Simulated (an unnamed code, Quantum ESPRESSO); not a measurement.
# Ca(100), 5 layers: capacitance across a vacuum gap, part 2 of 6

Aim: potential against charge for Ca(100), 5 layers facing a metal electrode, and the capacitance that follows.

Quantum ESPRESSO 7.5; plane-wave DFT, PBEsol, GBRV ultrasoft pseudopotentials; geometry by the unnamed code with PAW datasets.

So far. Step 2 (Geometry from the unnamed code): The relaxation lowers the energy by 2 meV an atom. Held were the atoms numbered 1, 2 and 3; the forces quoted are those on the free ones.

### Step 3. Ground state: charge -0.0467 e

ESM with bc3 puts vacuum below and a metal electrode at the cell's upper end, z = c/2, which holds the counter charge and sets the zero of potential. tot_charge counts missing electrons, so a negative value adds electrons. The energies and forces that the log prints for charged cells are not used here.

Level of this step: plane-wave DFT, PBEsol, GBRV ultrasoft pseudopotentials (Quantum ESPRESSO 7.5).

File q0.in:

```
&control
  prefix = 'q0'
  outdir = './out'
  pseudo_dir = './pseudo'
  calculation = 'scf'
  tprnfor = .true.
/
&system
  ibrav = 0
  nat = 5
  ntyp = 1
  ecutwfc = 40
  ecutrho = 200
  occupations = 'smearing'
  smearing = 'mv'
  degauss = 0.02
  assume_isolated = 'esm'
  esm_bc = 'bc3'
  tot_charge = -0.0467
/
&electrons
  conv_thr = 1e-08
  mixing_beta = 0.4
  electron_maxstep = 120
  mixing_mode = 'local-TF'
/
ATOMIC_SPECIES
  Ca  40.0780  ca_pbesol_v1.uspp.F.UPF
CELL_PARAMETERS angstrom
  3.94565583900000 0.00000000000000 0.00000000000000
  0.00000000000000 3.94565583900000 0.00000000000000
  0.00000000000000 0.00000000000000 26.16000000000000
ATOMIC_POSITIONS crystal
  Ca  0.000000000000 0.000000000000 -0.151932552594
  Ca  0.500000000000 0.500000000000 -0.045281176394
  Ca  0.000000000000 0.000000000000 0.061370199706
  Ca  0.500000000000 0.500000000000 0.165391754306
  Ca  -0.000000000000 0.000000000000 0.266611451677
K_POINTS automatic
  8 8 1 0 0 0
```

Run with:

```sh
> OMP_NUM_THREADS=1 mpirun -n 4 pw.x -nk 4 -in q0.in > q0.out
```

What it wrote:

```text
Program PWSCF v.7.5 starts
[citation notice left out]

     Parallel version (MPI & OpenMP), running on       4 processor cores
     Number of MPI processes:                 4
     Threads/MPI process:                     1

     MPI processes distributed on     1 nodes
[...]
Current dimensions of program PWSCF are:
     Max number of different atomic species (ntypx) = 10
     Max number of k-points (npk) =  40000
     Max angular momentum in pseudopotentials (lmaxx) =  4
     Message from routine setup:
     using ibrav=0 with symmetry is DISCOURAGED, use correct ibrav instead

     K-points division:     npool     =       4
     Subspace diagonalization in iterative solution of the eigenvalue problem:
     a serial algorithm will be used

     G-vector sticks info
     --------------------
     sticks:   dense  smooth     PW     G-vecs:    dense   smooth      PW
     Sum         885     709    213               131387    93779   15433

     Using Slab Decomposition

     bravais-lattice index     =            0
     lattice parameter (alat)  =       7.4562  a.u.
     unit-cell volume          =    2748.3545 (a.u.)^3
     number of atoms/cell      =            5
     number of atomic types    =            1
     number of electrons       =        50.05
     number of Kohn-Sham states=           30
     kinetic-energy cutoff     =      40.0000  Ry
     charge density cutoff     =     200.0000  Ry
     scf convergence threshold =      1.0E-08
     mixing beta               =       0.4000
     number of iterations used =            8  local-TF  mixing
     Exchange-correlation= SLA  PW   PSX  PSC
                           (   1   4  10   8   0   0   0)

     Effective Screening Medium Method
     =================================
     Boundary Conditions: Vacuum-Slab-Metal
     total charge in unit cell        =  -0.0467
     grid points for fit at edges     =        4

     celldm(1)=   7.456209  celldm(2)=   0.000000  celldm(3)=   0.000000
     celldm(4)=   0.000000  celldm(5)=   0.000000  celldm(6)=   0.000000

     crystal axes: (cart. coord. in units of alat)
               a(1) = (   1.000000   0.000000   0.000000 )
               a(2) = (   0.000000   1.000000   0.000000 )
               a(3) = (   0.000000   0.000000   6.630076 )

     reciprocal axes: (cart. coord. in units 2 pi/alat)
               b(1) = (  1.000000  0.000000  0.000000 )
               b(2) = (  0.000000  1.000000  0.000000 )
               b(3) = (  0.000000  0.000000  0.150828 )

     PseudoPot. # 1 for Ca read from file:
     ./pseudo/ca_pbesol_v1.uspp.F.UPF
     Pseudo is Ultrasoft + core correction, Zval = 10.0
     Generated by new atomic code, or converted to UPF format
     Using radial grid of  845 points,  6 beta functions with:
                l(1) =   0
                l(2) =   0
                l(3) =   1
                l(4) =   1
                l(5) =   2
                l(6) =   2
     Q(r) pseudized with  8 coefficients,  rinner =    1.500   1.500   1.500
                                                       1.500   1.500

     atomic species   valence    mass     pseudopotential
     Ca               10.00    40.07800     Ca( 1.00)

      8 Sym. Ops. (no inversion) found

   Cartesian axes

     site n.     atom                  positions (alat units)
         1        Ca     tau(   1) = (   0.0000000   0.0000000  -1.0073244  )
         2        Ca     tau(   2) = (   0.5000000   0.5000000  -0.3002177  )
         3        Ca     tau(   3) = (   0.0000000   0.0000000   0.4068891  )
         4        Ca     tau(   4) = (   0.5000000   0.5000000   1.0965600  )
         5        Ca     tau(   5) = (   0.0000000   0.0000000   1.7676543  )

     number of k points=    15  Marzari-Vanderbilt smearing, width (Ry)=  0.0200
                       cart. coord. in units 2pi/alat
        k(    1) = (   0.0000000   0.0000000   0.0000000), wk =   0.0312500
        k(    2) = (   0.0000000   0.1250000   0.0000000), wk =   0.1250000
        k(    3) = (   0.0000000   0.2500000   0.0000000), wk =   0.1250000
        k(    4) = (   0.0000000   0.3750000   0.0000000), wk =   0.1250000
        k(    5) = (   0.0000000  -0.5000000   0.0000000), wk =   0.0625000
        k(    6) = (   0.1250000   0.1250000   0.0000000), wk =   0.1250000
        k(    7) = (   0.1250000   0.2500000   0.0000000), wk =   0.2500000
        k(    8) = (   0.1250000   0.3750000   0.0000000), wk =   0.2500000
        k(    9) = (   0.1250000  -0.5000000   0.0000000), wk =   0.1250000
        k(   10) = (   0.2500000   0.2500000   0.0000000), wk =   0.1250000
[...]
k(   15) = (  -0.5000000  -0.5000000   0.0000000), wk =   0.0312500

     Dense  grid:   131387 G-vectors     FFT dimensions: (  36,  36, 225)

     Smooth grid:    93779 G-vectors     FFT dimensions: (  32,  32, 200)

     Initial potential from superposition of free atoms

     starting charge      49.9741, renormalised to      50.0467

     negative rho (up, down):  1.855E-05 0.000E+00
     Starting wfcs are   50 randomized atomic wfcs

     Self-consistent Calculation

     iteration #  1     ecut=    40.00 Ry     beta= 0.40
     Davidson diagonalization with overlap
     ethr =  1.00E-02,  avg # of iterations =  1.0

     negative rho (up, down):  5.925E-05 0.000E+00

     total energy              =    -373.84014424 Ry
     estimated scf accuracy    <      13.09331846 Ry

     iteration #  2     ecut=    40.00 Ry     beta= 0.40
[...]
total energy              =    -373.91606017 Ry
     estimated scf accuracy    <       1.91338681 Ry

     iteration #  3     ecut=    40.00 Ry     beta= 0.40
[...]
total energy              =    -373.86320477 Ry
     estimated scf accuracy    <       0.82805519 Ry

     iteration #  4     ecut=    40.00 Ry     beta= 0.40
[...]
total energy              =    -374.06049386 Ry
     estimated scf accuracy    <       0.16163116 Ry

     iteration #  5     ecut=    40.00 Ry     beta= 0.40
[...]
c_bands:  3 eigenvalues not converged
[...]
negative rho (up, down):  3.178E-05 0.000E+00

[...]
total energy              =    -374.16427907 Ry
     estimated scf accuracy    <       0.41796241 Ry

     iteration #  8     ecut=    40.00 Ry     beta= 0.40
[...]
c_bands:  1 eigenvalues not converged
     c_bands:  2 eigenvalues not converged
[...]
negative rho (up, down):  4.720E-06 0.000E+00

[...]
total energy              =    -374.12813313 Ry
     estimated scf accuracy    <       0.81658201 Ry

     iteration #  9     ecut=    40.00 Ry     beta= 0.40
[...]
total energy              =    -374.13120971 Ry
     estimated scf accuracy    <       0.26897940 Ry

     iteration # 10     ecut=    40.00 Ry     beta= 0.40
[...]
c_bands:  5 eigenvalues not converged
     c_bands:  4 eigenvalues not converged
[...]
total energy              =    -374.18983478 Ry
     estimated scf accuracy    <       0.94087055 Ry

     iteration # 11     ecut=    40.00 Ry     beta= 0.40
[...]
total energy              =    -374.20215033 Ry
     estimated scf accuracy    <       0.31817928 Ry

     iteration # 12     ecut=    40.00 Ry     beta= 0.40
[...]
total energy              =    -374.18978472 Ry
     estimated scf accuracy    <       0.19327561 Ry

[... 28 further iterations ...]
     iteration # 41     ecut=    40.00 Ry     beta= 0.40
[...]
negative rho (up, down):  2.506E-05 0.000E+00

[...]
total energy              =    -374.16011098 Ry
     estimated scf accuracy    <       0.00000932 Ry

     iteration # 42     ecut=    40.00 Ry     beta= 0.40
[...]
negative rho (up, down):  5.502E-05 0.000E+00

[...]
total energy              =    -374.16052453 Ry
     estimated scf accuracy    <       0.00001287 Ry

     iteration # 43     ecut=    40.00 Ry     beta= 0.40
[...]
negative rho (up, down):  1.658E-05 0.000E+00

[...]
total energy              =    -374.16101751 Ry
     estimated scf accuracy    <       0.00000186 Ry

     iteration # 44     ecut=    40.00 Ry     beta= 0.40
[...]
c_bands:  1 eigenvalues not converged
[...]
negative rho (up, down):  1.234E-05 0.000E+00

[...]
total energy              =    -374.16139113 Ry
     estimated scf accuracy    <       0.00000168 Ry

     iteration # 45     ecut=    40.00 Ry     beta= 0.40
[...]
negative rho (up, down):  5.329E-06 0.000E+00

[...]
total energy              =    -374.16198729 Ry
     estimated scf accuracy    <       0.00000103 Ry

     iteration # 46     ecut=    40.00 Ry     beta= 0.40
[...]
negative rho (up, down):  2.537E-06 0.000E+00

[...]
total energy              =    -374.16230242 Ry
     estimated scf accuracy    <       0.00000031 Ry

     iteration # 47     ecut=    40.00 Ry     beta= 0.40
[...]
negative rho (up, down):  2.617E-06 0.000E+00

[...]
total energy              =    -374.16233687 Ry
     estimated scf accuracy    <       0.00000012 Ry

     iteration # 48     ecut=    40.00 Ry     beta= 0.40
[...]
negative rho (up, down):  2.515E-06 0.000E+00

[...]
total energy              =    -374.16241353 Ry
     estimated scf accuracy    <       0.00000004 Ry

     iteration # 49     ecut=    40.00 Ry     beta= 0.40
[...]
c_bands:  1 eigenvalues not converged
[...]
negative rho (up, down):  1.892E-06 0.000E+00

[...]
total energy              =    -374.16257828 Ry
     estimated scf accuracy    <       0.00000002 Ry

     iteration # 50     ecut=    40.00 Ry     beta= 0.40
[...]
c_bands:  1 eigenvalues not converged
[...]
negative rho (up, down):  1.700E-06 0.000E+00

[...]
End of self-consistent calculation

          k = 0.0000 0.0000 0.0000 ( 11803 PWs)   bands (ev):

   -43.4719 -43.3828 -42.8362 -42.8171 -42.7140 -24.5637 -24.4768 -24.4594
   -24.4594 -24.3761 -24.3761 -23.9277 -23.8670 -23.8670 -23.8632 -23.8373
   -23.8373 -23.7774 -23.7412 -23.7412  -4.7994  -4.3565  -3.6206  -2.6986
    -1.8349  -0.6929  -0.4696  -0.3695  -0.2176   0.1707

          k = 0.0000 0.1250 0.0000 ( 11787 PWs)   bands (ev):

   -43.4713 -43.3822 -42.8355 -42.8167 -42.7134 -24.5628 -24.4758 -24.4690
   -24.4586 -24.3858 -24.3752 -23.9256 -23.8830 -23.8653 -23.8577 -23.8472
   -23.8371 -23.7765 -23.7504 -23.7407  -4.6276  -4.1903  -3.4623  -2.5494
    -1.6950  -0.6047  -0.4261  -0.3560  -0.2361   0.1370

          k = 0.0000 0.2500 0.0000 ( 11757 PWs)   bands (ev):

   -43.4699 -43.3808 -42.8337 -42.8156 -42.7120 -24.5605 -24.4919 -24.4735
   -24.4567 -24.4092 -24.3732 -23.9224 -23.9087 -23.8681 -23.8611 -23.8577
   -23.8369 -23.7760 -23.7710 -23.7394  -4.1289  -3.7114  -3.0128  -2.1349
    -1.3107  -0.6795  -0.4837  -0.3836  -0.1724  -0.0772

          k = 0.0000 0.3750 0.0000 ( 11735 PWs)   bands (ev):

   -43.4686 -43.3794 -42.8318 -42.8145 -42.7107 -24.5582 -24.5147 -24.4712
   -24.4548 -24.4324 -24.3712 -23.9325 -23.9261 -23.8806 -23.8617 -23.8565
   -23.8371 -23.7922 -23.7743 -23.7381  -3.3532  -2.9799  -2.3591  -1.6260
    -1.3994  -1.0150  -0.7838  -0.6209  -0.2642  -0.0456

          k = 0.0000-0.5000 0.0000 ( 11676 PWs)   bands (ev):

   -43.4680 -43.3788 -42.8311 -42.8140 -42.7101 -24.5573 -24.5242 -24.4703
   -24.4540 -24.4420 -24.3704 -23.9419 -23.9312 -23.8822 -23.8641 -23.8544
   -23.8374 -23.7999 -23.7742 -23.7376  -2.4032  -2.3769  -2.1580  -2.0649
    -1.8446  -1.0845  -0.7652  -0.6819  -0.3967  -0.0847

          k = 0.1250 0.1250 0.0000 ( 11791 PWs)   bands (ev):

   -43.4708 -43.3816 -42.8348 -42.8162 -42.7128 -24.5618 -24.4748 -24.4684
   -24.4678 -24.3852 -24.3846 -23.9234 -23.8841 -23.8767 -23.8545 -23.8479
   -23.8453 -23.7759 -23.7499 -23.7498  -4.4578  -4.0257  -3.3050  -2.4018
    -1.5616  -0.5246  -0.3575  -0.3462  -0.2182   0.1278

[...]
the Fermi energy is    -0.9485 ev

!    total energy              =    -374.16269445 Ry
     estimated scf accuracy    <          4.8E-09 Ry
     smearing contrib. (-TS)   =      -0.00171778 Ry
     internal energy E=F+TS    =    -374.16097667 Ry

     The total energy is F=E-TS. E is the sum of the following terms:
     one-electron contribution =  -20022.70464647 Ry
     hartree contribution      =   10001.59152229 Ry
     xc contribution           =     -58.05669603 Ry
     ewald contribution        =    9705.00884354 Ry

     convergence has been achieved in  50 iterations

     negative rho (up, down):  1.700E-06 0.000E+00

     Forces acting on atoms (cartesian axes, Ry/au):

     atom    1 type  1   force =     0.00000000    0.00000000    0.00734038
     atom    2 type  1   force =     0.00000000    0.00000000   -0.00271450
     atom    3 type  1   force =     0.00000000    0.00000000   -0.00188846
     atom    4 type  1   force =     0.00000000    0.00000000   -0.00068797
     atom    5 type  1   force =     0.00000000    0.00000000   -0.00161549

     Total force =     0.008240     Total SCF correction =     0.000199

[...]
=------------------------------------------------------------------------------=
   JOB DONE.
=------------------------------------------------------------------------------=
[...]
```

This step gave:

```
Fermi energy                                                   : -0.9485 eV
vacuum line at the lower end of the cell, over the Fermi level : 2.828 eV
slope of the potential above                                   : -0.5387 eV/Å
vacuum line at the upper end of the cell, over the Fermi level : 0.9495 eV
```

The potential energy, planar mean oscillates, so the rows of the table below give means over windows of 2.79 Å about each position, cut where the curve ends. Its maxima inside the range that stand out by 2 % of the span (Å: eV): -2.6: 0.892, 0.2: 0.821, 3.0: 0.626, 5.6: 0.490, 9.7: 2.47. Its minima: -4.0: -9.48, -1.2: -9.12, 1.6: -9.11, 4.3: -9.04, 7.0: -9.46.

Electrostatic potential energy of an electron; zero at the Fermi level. Table of potential energy, planar mean by z; means over each step:

```csv
z (Å),"potential energy, planar mean (eV)"
-11.62,2.83
-8.84,2.81
-6.05,1.65
-3.26,-3.29
-0.47,-3.13
2.32,-3.26
5.11,-3.44
7.90,-2.35
10.69,2.11
```

The run needed 50 iterations to bring the estimated error under 1e-08 Ry.

Inside the slab this potential holds the local part of the pseudopotentials, which can be repulsive at the nuclei; only its value in the vacuum has a meaning of its own.

Gauss's law asks for a slope of 180.95 q/A = -0.543 eV/Å in the gap; the run gives -0.539.

### Step 4. SCF with pw.x: charge -0.0234 e

The charge is stepped; where the run before has converged, its density is the start.

q1.in is the input of step 3 with these lines changed:

```diff
@@ -1,3 +1,3 @@
 &control
-  prefix = 'q0'
+  prefix = 'q1'
   outdir = './out'
@@ -18,3 +18,3 @@
   esm_bc = 'bc3'
-  tot_charge = -0.0467
+  tot_charge = -0.0234
 /
@@ -25,2 +25,3 @@
   mixing_mode = 'local-TF'
+  startingpot = 'file'
 /
```

Run with:

```sh
> cp -r out/q0.save out/q1.save
> OMP_NUM_THREADS=1 mpirun -n 4 pw.x -nk 4 -in q1.in > q1.out
```

What it wrote:

```text
[banner, memory and clock lines left out]
Program PWSCF v.7.5 starts
[...]
Message from routine setup:
[...]
number of electrons       =        50.02
     number of Kohn-Sham states=           30
     kinetic-energy cutoff     =      40.0000  Ry
     charge density cutoff     =     200.0000  Ry
[...]
number of k points=    15  Marzari-Vanderbilt smearing, width (Ry)=  0.0200
[...]
Dense  grid:   131387 G-vectors     FFT dimensions: (  36,  36, 225)
[...]
The initial density is read from file :
[...]
negative rho (up, down):  1.699E-06 0.000E+00
     Starting wfcs are   50 randomized atomic wfcs
[...]
negative rho (up, down):  5.658E-04 0.000E+00
[...]
estimated scf accuracy    <       3.05537166 Ry
[...]
negative rho (up, down):  2.831E-04 0.000E+00
[...]
estimated scf accuracy    <       0.60648142 Ry
[...]
estimated scf accuracy    <       0.14920985 Ry
[...]
estimated scf accuracy    <       0.11768772 Ry
[...]
estimated scf accuracy    <       7.39897859 Ry
[...]
estimated scf accuracy    <       0.04257381 Ry
[...]
negative rho (up, down):  2.980E-05 0.000E+00
[...]
estimated scf accuracy    <       0.04354349 Ry
[...]
negative rho (up, down):  1.827E-05 0.000E+00
[...]
estimated scf accuracy    <       0.31936049 Ry
[...]
estimated scf accuracy    <       0.17863836 Ry
[...]
estimated scf accuracy    <       0.24546811 Ry
[...]
estimated scf accuracy    <       0.39432150 Ry
[...]
estimated scf accuracy    <       0.35686528 Ry
[...]
estimated scf accuracy    <       0.23259088 Ry
[...]
estimated scf accuracy    <       0.11213562 Ry
[...]
estimated scf accuracy    <       0.12834153 Ry
[...]
estimated scf accuracy    <       0.12496006 Ry
[...]
estimated scf accuracy    <       0.14014677 Ry
[...]
estimated scf accuracy    <       0.04366459 Ry
[...]
estimated scf accuracy    <       0.00861345 Ry
[...]
estimated scf accuracy    <       0.00129029 Ry
[...]
estimated scf accuracy    <       0.00171128 Ry
[...]
estimated scf accuracy    <       0.00059482 Ry
[...]
estimated scf accuracy    <       0.00085075 Ry
[...]
estimated scf accuracy    <       0.00029954 Ry
[...]
estimated scf accuracy    <       0.00023843 Ry
[...]
estimated scf accuracy    <       0.00011369 Ry
[...]
estimated scf accuracy    <       0.00015605 Ry
[...]
estimated scf accuracy    <       0.00003437 Ry
[...]
estimated scf accuracy    <       0.00003752 Ry
[...]
estimated scf accuracy    <       0.00002262 Ry
[...]
negative rho (up, down):  1.789E-08 0.000E+00
[...]
estimated scf accuracy    <       0.00000974 Ry
[...]
negative rho (up, down):  1.032E-07 0.000E+00
[...]
estimated scf accuracy    <       0.00000346 Ry
[...]
negative rho (up, down):  1.920E-06 0.000E+00
[...]
estimated scf accuracy    <       0.00000148 Ry
[...]
negative rho (up, down):  1.340E-06 0.000E+00
[...]
estimated scf accuracy    <       0.00000068 Ry
[...]
negative rho (up, down):  5.605E-06 0.000E+00
[...]
estimated scf accuracy    <       0.00000032 Ry
[...]
negative rho (up, down):  2.044E-06 0.000E+00
[...]
estimated scf accuracy    <       0.00000136 Ry
[...]
negative rho (up, down):  3.143E-06 0.000E+00
[...]
estimated scf accuracy    <       0.00000019 Ry
[...]
negative rho (up, down):  3.427E-06 0.000E+00
[...]
estimated scf accuracy    <       0.00000003 Ry
[...]
negative rho (up, down):  3.119E-06 0.000E+00
[...]
estimated scf accuracy    <       0.00000004 Ry
[...]
negative rho (up, down):  3.247E-06 0.000E+00
[...]
estimated scf accuracy    <       0.00000001 Ry
[...]
negative rho (up, down):  4.121E-06 0.000E+00
[...]
the Fermi energy is    -1.8311 ev
!    total energy              =    -374.15556410 Ry
     estimated scf accuracy    <          4.8E-09 Ry
     smearing contrib. (-TS)   =      -0.00167009 Ry
     internal energy E=F+TS    =    -374.15389401 Ry
[...]
one-electron contribution =  -20019.45789612 Ry
     hartree contribution      =    9998.34718090 Ry
     xc contribution           =     -58.05202233 Ry
     ewald contribution        =    9705.00884354 Ry
     convergence has been achieved in  41 iterations
     negative rho (up, down):  4.121E-06 0.000E+00
[...]
Total force =     0.008313     Total SCF correction =     0.000173
[...]
```

Numbers from this step:

| Property | Result |
| --- | --- |
| Fermi energy | -1.831 eV |
| vacuum line at the lower end of the cell, over the Fermi level | 2.823 eV |
| slope of the potential above | -0.2700 eV/Å |
| vacuum line at the upper end of the cell, over the Fermi level | 1.832 eV |

The electrode's potential over the Fermi level goes from 0.950 to 1.832 eV, the far face's from 2.828 to 2.823 eV.

(Continued in part 3 of 6.)

[Logs are printed without paths, hosts, clocks, repeated set-up lines and the standing remarks that a program may print on its own settings, such as how far it seeks lower states.]

[Hosts, paths, dates, database ids (printed as entryN), source tags and the programs' standing remarks are cut or masked in the printed files.]

[Maps of the electrostatic potential energy from the unnamed code leave out the sawtooth potential of an applied field or a dipole correction, so their vacuum need not be flat; planar profiles and work functions include it.]
